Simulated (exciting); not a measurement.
**N K-edge absorption of Be3N2, all-electron BSE**

How far do the exchange and direct terms reshape the N K edge of Be3N2?

Main program and level: exciting sodium; X-ray absorption, core-level Bethe-Salpeter equation, exchange and statically screened direct term, Tamm-Dancoff, all-electron LAPW+lo LDA.

## Step 1: The starting structure

The structure is hexagonal, space group P6_3/mmc (No. 194). The conventional cell has a = 2.842 Å, b = 2.842 Å, c = 9.747 Å, α = 90.00°, β = 90.00°, γ = 120.00°. Nearest to N lie 5 Be at 1.64 to 1.67 Å. N has 6 Be at 1.81 Å nearest. Be has 3 N at 1.64 Å nearest. Nearest to Be lie 4 N at 1.67 to 1.81 Å. Farther neighbours and most contacts between anions are not listed.

Coordinates:

```cif
data_structure
_symmetry_space_group_name_H-M 'P 1'
_symmetry_Int_Tables_number 1
_cell_length_a 2.8417
_cell_length_b 2.8417
_cell_length_c 9.7468
_cell_angle_alpha 90.000
_cell_angle_beta 90.000
_cell_angle_gamma 120.000
_cell_volume 68.16
loop_
_atom_site_label
_atom_site_type_symbol
_atom_site_fract_x
_atom_site_fract_y
_atom_site_fract_z
_atom_site_occupancy
N1 N 0.66667 0.33333 0.75000 1
N2 N 0.33333 0.66667 0.25000 1
N3 N 0.00000 0.00000 0.50000 1
N4 N 0.00000 0.00000 0.00000 1
Be5 Be 0.00000 0.00000 0.75000 1
Be6 Be 0.00000 0.00000 0.25000 1
Be7 Be 0.33333 0.66667 0.42151 1
Be8 Be 0.66667 0.33333 0.92151 1
Be9 Be 0.66667 0.33333 0.57849 1
Be10 Be 0.33333 0.66667 0.07849 1
```

Differences between curves are given as r.m.s. difference over r.m.s. height.

## Step 2: The self-consistent potential

The species files are the program's own, with muffin-tin radii set in the input.

Contents of input.xml:

```
<input>
  <title>Be3N2</title>
  <structure speciespath="." autormt="false" epslat="1.0e-5">
    <crystal>
      <basevect>5.3699954708 0.0000000000 0.0000000000</basevect>
      <basevect>-2.6849977355 4.6505524959 0.0000000000</basevect>
      <basevect>0.0000000000 0.0000000000 18.4188600858</basevect>
    </crystal>
    <species speciesfile="N.xml" rmt="1.504">
      <atom coord="0.6666666667 0.3333333333 0.7500000000"/>
      <atom coord="0.3333333333 0.6666666667 0.2500000000"/>
      <atom coord="0.0000000000 0.0000000000 0.5000000000"/>
      <atom coord="0.0000000000 0.0000000000 0.0000000000"/>
    </species>
    <species speciesfile="Be.xml" rmt="1.504">
      <atom coord="0.0000000000 0.0000000000 0.7500000000"/>
      <atom coord="0.0000000000 0.0000000000 0.2500000000"/>
      <atom coord="0.3333333333 0.6666666667 0.4215140300"/>
      <atom coord="0.6666666667 0.3333333333 0.9215140300"/>
      <atom coord="0.6666666667 0.3333333333 0.5784859700"/>
      <atom coord="0.3333333333 0.6666666667 0.0784859700"/>
    </species>
  </structure>
  <groundstate do="fromscratch" xctype="LDA_PW" ngridk="6 6 2" rgkmax="6.5" gmaxvr="14" nempty="8" swidth="0.001" maxscl="100" epsengy="1e-5"/>
</input>
```

Launch:

```sh
OMP_NUM_THREADS=1 mpirun -n 4 exciting
```

Numbers of over 12 decimals in the logs are rounded to 6 here.

The log of the run:

```text
EXCITING SODIUM started
********************************************************************************
* Ground-state run starting from atomic densities                              *
********************************************************************************
+ Starting initialization                                                      +
[... lattice and species ...]
 Spin treatment                             :    spin-unpolarised
 Number of Bravais lattice symmetries       :      24
[...]
valence-band maximum at    1      0.0000  0.0000  0.0000
     conduction-band minimum at    4      0.5000  0.0000  0.0000
+ Self-consistent loop stopped                                                 +
 STATE.OUT is written
********************************************************************************
* Groundstate module stopped                                                   *
********************************************************************************
 Total time spent (seconds)                 :        69.93
| EXCITING SODIUM stopped                                                      =
[key lines of the parts left out:]
Total energy                               :      -305.61740219
Fermi energy                               :         0.29294149
```

Run time: 72 s. Hardware: 4 MPI ranks of Arm Neoverse V1, shared host.

The mesh shows a gap of 3.26 eV. Core levels (Dirac, from the valence top):

| atom | level | energy (eV) |
| --- | --- | --- |
| N | 1s1/2 | -370.4 |
| Be | 1s1/2 | -95.8 |

## Step 3: A richer basis for the empty states

Each species file gets more local orbitals, built from u and its energy derivative at 0.15 Ha and u at 0.9 Ha.

input.xml is that of step 2.

Contents of SPECIES.xml, added lines:

```
<lo l="L">  <!-- L = 0, 1, 2 -->
  <wf matchingOrder="0" trialEnergy="0.1500" searchE="false"/>
  <wf matchingOrder="1" trialEnergy="0.1500" searchE="false"/>
  <wf matchingOrder="0" trialEnergy="0.9000" searchE="false"/>
</lo>
```

Launch:

```sh
OMP_NUM_THREADS=1 mpirun -n 4 exciting
```

The log of the run:

```text
EXCITING SODIUM started
********************************************************************************
* Ground-state run starting from atomic densities                              *
********************************************************************************
+ Starting initialization                                                      +
[... lattice and species ...]
 Spin treatment                             :    spin-unpolarised
 Number of Bravais lattice symmetries       :      24
[...]
total charge in muffin-tins            :        44.99078072
     total charge                           :        52.00000000
+ Self-consistent loop stopped                                                 +
 STATE.OUT is written
********************************************************************************
* Groundstate module stopped                                                   *
********************************************************************************
 Total time spent (seconds)                 :       137.89
| EXCITING SODIUM stopped                                                      =
[key lines of the parts left out:]
Total energy                               :      -334.18597486
Fermi energy                               :        -0.04260373
```

The job ended after 2.3 min (4 MPI ranks).

Against the first ground state the total energy moves by -77739 meV an atom and the gap by -3.26 eV. That is too much for a mere gain of freedom: a spurious state has entered, so the shipped basis is kept.

## Step 4: Screening, kernels and BSE for N atom 3

The absorber has 6 Be at 1.81 Å (distorted octahedral, site symmetry -3m).

Changes to input.xml since step 3:

```diff
@@ -23,3 +23,20 @@
   </structure>
-  <groundstate do="fromscratch" xctype="LDA_PW" ngridk="6 6 2" rgkmax="6.5" gmaxvr="14" nempty="8" swidth="0.001" maxscl="100" epsengy="1e-5"/>
+  <groundstate do="skip" xctype="LDA_PW" ngridk="6 6 2" rgkmax="6.5" gmaxvr="14" nempty="8" swidth="0.001" maxscl="100" epsengy="1e-5"/>
+  <xs xstype="BSE" ngridk="6 6 1" ngridq="6 6 1" vkloff="0.097 0.273 0.493" rgkmax="6.5" nempty="29" gqmax="3" lmaxapwwf="5" lmaxemat="2" broad="0.01654" tevout="true">
+    <energywindow intv="13.336 14.953" points="439"/>
+    <screening screentype="full" nempty="50"/>
+    <BSE xas="true" xasspecies="1" xasatom="3" xasedge="K" bsetype="singlet" nstlxas="1 25"/>
+    <qpointset>
+      <qpoint>0 0 0</qpoint>
+    </qpointset>
+    <plan>
+      <doonly task="xsgeneigvec"/>
+      <doonly task="writepmatxs"/>
+      <doonly task="scrgeneigvec"/>
+      <doonly task="scrwritepmat"/>
+      <doonly task="screen"/>
+      <doonly task="scrcoulint"/>
+      <doonly task="exccoulint"/>
+    </plan>
+  </xs>
 </input>
```

Contents of input.xml for the last start (plan only):

```
  <plan>
    <doonly task="bse"/>
  </plan>
```

Launch:

```sh
OMP_NUM_THREADS=1 mpirun -n 4 exciting
OMP_NUM_THREADS=4 exciting
```

The log of the run:

```text
| EXCITING SODIUM started for task xsgeneigvec ( 301)                          =
One-shot GS runs for BSE calculations
One-shot GS runs for k+qmt/2 grids
Info(xsgeneigvec): Generating eigenvectors for Q-point      1
Info(xsgeneigvec): Generation of eigenvectors finished
| EXCITING SODIUM started for task writepmatxs ( 320)                          =
Info(writepmatxs): Momentum matrix elements finished
| EXCITING SODIUM started for task scrgeneigvec ( 401)                         =
One-shot GS runs for BSE calculations
One-shot GS runs for k+qmt/2 grids
[...]
Info(setup_bse_block): Setting up RR part of hamiltonian
Info(setup_bse_block): Singlet spin state
Info(bse): Diagonalizing RR Hamiltonian (TDA)
Info(bse): Invoking Lapack routine ZHEEVR
      1800 eigen solutions found in the interval:
         i1=       1 i2=    1800
Info(bse): Writing excition energies and oscillator strengths to text file.
Info(makespectrum_dist): Making spectrum using formula for coupling with time reversed AR basis.
Info(makespectrum_dist): Using formalism for vanishing momentum transfer.
Info(writederived): Writing quantities derived from the macroscopic dielectric function.
Info(bselauncher): Spectrum finished for iqmt=  1
Info(bselauncher): All done for BSE type singlet
```

It took 6.6 min on 4 MPI ranks.

Wall time by task: xsgeneigvec 11 s, writepmatxs 5.9 s, scrgeneigvec 11 s, scrwritepmat 5.2 s, screen 65 s, scrcoulint 1.9 min, exccoulint 3 min, bse 3.4 s.

The N K spectrum of N atom 3 (energy from the Kohn–Sham onset, core level to the lowest empty state found on the meshes used, 374.90 eV; the ground-state mesh sets it, and the shifted mesh has its lowest transition 1.25 eV above it; Im ε scaled to the maximum of the singlet run; cut below the end of the band set):

| E (eV) | isotropic | ε ⊥ c | ε ∥ c |
| --- | --- | --- | --- |
| -4.0 | 0.03 | 0.02 | 0.03 |
| -3.5 | 0.03 | 0.03 | 0.04 |
| -3.0 | 0.04 | 0.03 | 0.05 |
| -2.5 | 0.05 | 0.04 | 0.06 |
| -2.0 | 0.06 | 0.05 | 0.09 |
| -1.5 | 0.08 | 0.06 | 0.12 |
| -1.0 | 0.12 | 0.08 | 0.20 |
| -0.5 | 0.21 | 0.12 | 0.38 |
| 0.0 | 0.44 | 0.20 | 0.93 |
| 0.5 | 0.89 | 0.42 | 1.84 |
| 1.0 | 1.03 | 0.87 | 1.34 |
| 1.5 | 1.04 | 1.01 | 1.11 |
| 2.0 | 0.91 | 0.89 | 0.95 |
| 2.5 | 1.02 | 1.01 | 1.02 |
| 3.0 | 1.18 | 1.32 | 0.91 |
| 3.5 | 0.92 | 1.06 | 0.64 |
| 4.0 | 0.90 | 1.10 | 0.51 |
| 4.5 | 0.98 | 1.20 | 0.54 |
| 5.0 | 0.93 | 1.01 | 0.79 |
| 5.5 | 0.86 | 0.94 | 0.68 |
| 6.0 | 0.87 | 0.95 | 0.72 |
| 6.5 | 0.91 | 0.89 | 0.97 |
| 7.0 | 0.86 | 0.87 | 0.86 |
| 7.5 | 0.76 | 0.91 | 0.45 |
| 8.0 | 0.60 | 0.76 | 0.29 |
| 8.5 | 0.58 | 0.75 | 0.23 |
| 9.0 | 0.51 | 0.67 | 0.20 |
| 9.5 | 0.44 | 0.58 | 0.18 |
| 10.0 | 0.42 | 0.55 | 0.17 |
| 10.5 | 0.31 | 0.40 | 0.14 |
| 11.0 | 0.27 | 0.34 | 0.12 |
| 11.5 | 0.24 | 0.29 | 0.14 |
| 12.0 | 0.20 | 0.20 | 0.21 |
| 12.5 | 0.21 | 0.15 | 0.33 |
| 13.0 | 0.21 | 0.14 | 0.34 |
| 13.5 | 0.19 | 0.15 | 0.29 |

Maxima (height): 1.2 eV (1.07), 2.9 eV (1.20), 4.3 eV (1.00), 6.5 eV (0.92) and 12.7 eV (0.21).

The Hamiltonian has 1800 rows. The lowest groups of eigenvalues and the brightest ones, on the scale above (the program counts from the shifted mesh's onset, 1.25 eV higher). Core spinors bring spin-forbidden partners, so dark means forbidden by spin or by symmetry, and the shifted mesh splits states that symmetry would keep together:

| energy (eV) | states within 10 meV | relative strength |
| --- | --- | --- |
| 0.085 | 1 | dark |
| 0.103 | 1 | 0.0051 |
| 0.399 | 1 | dark |
| 0.451 | 1 | 1.00 |
| 0.521 | 2 | 0.0087 |
| 0.560 | 2 | 0.0018 |
| 0.987 | 2 | 0.16 |
| 2.703 | 1 | 0.25 |
| 2.928 | 3 | 0.16 |
| 3.011 | 2 | 0.16 |
| 4.299 | 1 | 0.34 |
| 4.382 | 1 | 0.40 |

## Step 5: Screening, kernels and BSE for N atom 1

The absorber has 3 Be at 1.64 Å and 2 Be at 1.67 Å (trigonal bipyramidal, site symmetry -6m2). The screening of the first site is kept.

Changes to input.xml since step 4:

```diff
@@ -25,5 +25,5 @@
   <xs xstype="BSE" ngridk="6 6 1" ngridq="6 6 1" vkloff="0.097 0.273 0.493" rgkmax="6.5" nempty="29" gqmax="3" lmaxapwwf="5" lmaxemat="2" broad="0.01654" tevout="true">
-    <energywindow intv="13.336 14.953" points="439"/>
+    <energywindow intv="13.289 14.906" points="439"/>
     <screening screentype="full" nempty="50"/>
-    <BSE xas="true" xasspecies="1" xasatom="3" xasedge="K" bsetype="singlet" nstlxas="1 25"/>
+    <BSE xas="true" xasspecies="1" xasatom="1" xasedge="K" bsetype="singlet" nstlxas="1 25"/>
     <qpointset>
@@ -32,7 +32,3 @@
     <plan>
-      <doonly task="xsgeneigvec"/>
       <doonly task="writepmatxs"/>
-      <doonly task="scrgeneigvec"/>
-      <doonly task="scrwritepmat"/>
-      <doonly task="screen"/>
       <doonly task="scrcoulint"/>
```

Contents of input.xml for the last start (plan only):

```
  <plan>
    <doonly task="bse"/>
  </plan>
```

The log of the run:

```text
| EXCITING SODIUM started for task writepmatxs ( 320)                          =
Info(writepmatxs): Momentum matrix elements finished
| EXCITING SODIUM started for task scrcoulint ( 440)                           =
Info(scrcoulintlauncher): Setting up screened Coulomb interaction matrix W.
Info(scrcoulintlauncher): Using momentum transfer vectors from list :   1 to  1
Info(scrcoulintlauncher): Calculating screened Coulomb interaction matrix W
Info(scrcoulintlauncher): Momentum transfer list index: iqmt=  1
[...]
Info(setup_bse_block): Setting up RR part of hamiltonian
Info(setup_bse_block): Singlet spin state
Info(bse): Diagonalizing RR Hamiltonian (TDA)
Info(bse): Invoking Lapack routine ZHEEVR
      1800 eigen solutions found in the interval:
         i1=       1 i2=    1800
Info(bse): Writing excition energies and oscillator strengths to text file.
Info(makespectrum_dist): Making spectrum using formula for coupling with time reversed AR basis.
Info(makespectrum_dist): Using formalism for vanishing momentum transfer.
Info(writederived): Writing quantities derived from the macroscopic dielectric function.
Info(bselauncher): Spectrum finished for iqmt=  1
Info(bselauncher): All done for BSE type singlet
```

Wall time 5.1 min (4 MPI ranks).

The N K spectrum of N atom 1 (energy from the Kohn–Sham onset, core level to the lowest empty state found on the meshes used, 373.61 eV; the ground-state mesh sets it, and the shifted mesh has its lowest transition 1.25 eV above it; Im ε scaled to the maximum of the singlet run; cut below the end of the band set):

| E (eV) | isotropic | ε ⊥ c | ε ∥ c |
| --- | --- | --- | --- |
| -3.0 | 0.02 | 0.02 | 0.03 |
| -2.5 | 0.03 | 0.02 | 0.04 |
| -2.0 | 0.04 | 0.03 | 0.05 |
| -1.5 | 0.05 | 0.04 | 0.06 |
| -1.0 | 0.06 | 0.05 | 0.08 |
| -0.5 | 0.10 | 0.08 | 0.13 |
| 0.0 | 0.18 | 0.15 | 0.22 |
| 0.5 | 0.39 | 0.34 | 0.49 |
| 1.0 | 0.57 | 0.39 | 0.93 |
| 1.5 | 0.68 | 0.39 | 1.26 |
| 2.0 | 0.68 | 0.43 | 1.17 |
| 2.5 | 0.66 | 0.52 | 0.93 |
| 3.0 | 0.65 | 0.61 | 0.72 |
| 3.5 | 0.57 | 0.58 | 0.55 |
| 4.0 | 0.61 | 0.68 | 0.47 |
| 4.5 | 0.69 | 0.77 | 0.55 |
| 5.0 | 0.68 | 0.64 | 0.76 |
| 5.5 | 0.82 | 0.82 | 0.83 |
| 6.0 | 1.00 | 1.06 | 0.87 |
| 6.5 | 0.94 | 1.13 | 0.56 |
| 7.0 | 0.91 | 1.11 | 0.51 |
| 7.5 | 0.75 | 0.87 | 0.52 |
| 8.0 | 0.59 | 0.65 | 0.46 |
| 8.5 | 0.53 | 0.58 | 0.44 |
| 9.0 | 0.50 | 0.53 | 0.45 |
| 9.5 | 0.50 | 0.52 | 0.45 |
| 10.0 | 0.55 | 0.55 | 0.57 |
| 10.5 | 0.49 | 0.43 | 0.60 |
| 11.0 | 0.42 | 0.36 | 0.54 |
| 11.5 | 0.36 | 0.31 | 0.45 |
| 12.0 | 0.32 | 0.29 | 0.39 |
| 12.5 | 0.32 | 0.29 | 0.40 |
| 13.0 | 0.32 | 0.30 | 0.37 |
| 13.5 | 0.37 | 0.36 | 0.38 |

Maxima (height): 1.7 eV (0.69), 4.3 eV (0.71), 5.9 eV (1.00) and 10.0 eV (0.55).

The Hamiltonian has 1800 rows. The lowest groups of eigenvalues and the brightest ones, on the scale above (the program counts from the shifted mesh's onset, 1.25 eV higher). Core spinors bring spin-forbidden partners, so dark means forbidden by spin or by symmetry, and the shifted mesh splits states that symmetry would keep together:

| energy (eV) | states within 10 meV | relative strength |
| --- | --- | --- |
| 0.491 | 2 | 0.028 |
| 0.516 | 2 | 0.022 |
| 0.607 | 2 | 0.70 |
| 0.642 | 3 | 0.58 |
| 0.655 | 1 | 0.59 |
| 0.711 | 2 | 0.14 |
| 4.268 | 1 | 1.00 |
| 4.398 | 2 | 1.00 |
| 5.734 | 2 | 0.83 |
| 5.792 | 1 | 0.75 |
| 5.891 | 2 | 0.71 |
| 6.829 | 4 | 0.82 |
| 9.786 | 1 | 0.72 |

## Step 6: Independent particles

Changes to input.xml since step 5:

```diff
@@ -27,3 +27,3 @@
     <screening screentype="full" nempty="50"/>
-    <BSE xas="true" xasspecies="1" xasatom="1" xasedge="K" bsetype="singlet" nstlxas="1 25"/>
+    <BSE xas="true" xasspecies="1" xasatom="1" xasedge="K" bsetype="IP" nstlxas="1 25"/>
     <qpointset>
@@ -32,5 +32,3 @@
     <plan>
-      <doonly task="writepmatxs"/>
-      <doonly task="scrcoulint"/>
-      <doonly task="exccoulint"/>
+      <doonly task="bse"/>
     </plan>
```

Launch:

```sh
OMP_NUM_THREADS=4 exciting
```

The log of the run:

```text
| EXCITING SODIUM started for task bse ( 445)                                  =
Info(bselauncher): Init time:    0.391603
Info(bselauncher): Setting up and diagonalizing BSE Hamiltonian.
Info(bselauncher): Using momentum transfer vectors from list :   1 to  1
Info(bselauncher): Distributing qmt-points over   1 processes.
Info(bselauncher): BSE type: IP
Info(bselauncher): Momentum transfer list index: iqmt=  1
Info(bselauncher): Momentum transfer: vqmtl=   0.000   0.000   0.000
Info(bse): Inspecting occupations...
Info(setranges_modxs): Number of non-reduced k-points:       36
[...]
highest unoccupied state:  41
  Opening gap with a scissor of:      0.000/H      0.000/eV
Info(select_transitions): Number of participating transitions:    1800
Info(bse): Selecting transitions...
Info(bse):bsegap (eV):   374.862819
Info(bse): IP requested, nothing much to do
Info(bse): Writing excition energies and oscillator strengths to text file.
Info(makespectrum_dist): Making spectrum using formula for coupling with time reversed AR basis.
Info(makespectrum_dist): Using formalism for vanishing momentum transfer.
Info(writederived): Writing quantities derived from the macroscopic dielectric function.
Info(bselauncher): Spectrum finished for iqmt=  1
Info(bselauncher): All done for BSE type IP
```

Run time: 1.5 s. Hardware: 4 threads.

Maxima (height): 4.0 eV (0.35), 5.3 eV (0.34), 7.2 eV (0.55), 9.1 eV (0.76) and 11.2 eV (0.89). The spectrum differs from the singlet run by 65 % r.m.s. Moving the earlier curve by +5.1 eV leaves 27 %. The highest maximum lies at 11.2 eV (0.89), against 5.9 eV (1.00).

## Step 7: Exchange alone

Changes to input.xml since step 6:

```diff
@@ -27,3 +27,3 @@
     <screening screentype="full" nempty="50"/>
-    <BSE xas="true" xasspecies="1" xasatom="1" xasedge="K" bsetype="IP" nstlxas="1 25"/>
+    <BSE xas="true" xasspecies="1" xasatom="1" xasedge="K" bsetype="RPA" nstlxas="1 25"/>
     <qpointset>
```

Launch:

```sh
OMP_NUM_THREADS=4 exciting
```

The log of the run:

```text
| EXCITING SODIUM started for task bse ( 445)                                  =
Info(bselauncher): Init time:    0.393616
Info(bselauncher): Setting up and diagonalizing BSE Hamiltonian.
Info(bselauncher): Using momentum transfer vectors from list :   1 to  1
Info(bselauncher): Distributing qmt-points over   1 processes.
Info(bselauncher): BSE type: RPA
Info(bselauncher): Momentum transfer list index: iqmt=  1
Info(bselauncher): Momentum transfer: vqmtl=   0.000   0.000   0.000
Info(bse): Inspecting occupations...
Info(setranges_modxs): Number of non-reduced k-points:       36
[...]
Info(setup_bse_block): Setting up RR part of hamiltonian
Info(setup_bse_block): Using RPA approximation
Info(bse): Diagonalizing RR Hamiltonian (TDA)
Info(bse): Invoking Lapack routine ZHEEVR
      1800 eigen solutions found in the interval:
         i1=       1 i2=    1800
Info(bse): Writing excition energies and oscillator strengths to text file.
Info(makespectrum_dist): Making spectrum using formula for coupling with time reversed AR basis.
Info(makespectrum_dist): Using formalism for vanishing momentum transfer.
Info(writederived): Writing quantities derived from the macroscopic dielectric function.
Info(bselauncher): Spectrum finished for iqmt=  1
Info(bselauncher): All done for BSE type RPA
```

It took 4.5 s on 4 threads.

Maxima (height): 4.0 eV (0.33), 5.4 eV (0.32), 7.2 eV (0.51), 9.1 eV (0.73) and 11.2 eV (0.88). The spectrum differs from the independent-particle run by 4 % r.m.s.

(Part 1 of 2 ends here.)

[Banner, clock and machine lines of the logs are left out without a mark of their own.]

[Logs are printed without paths, hosts, clocks, repeated set-up lines and the standing remarks that a program may print on its own settings, such as how far it seeks lower states.]

[Hosts, paths, dates, database ids (printed as entryN), source tags and the programs' standing remarks are cut or masked in the printed files.]
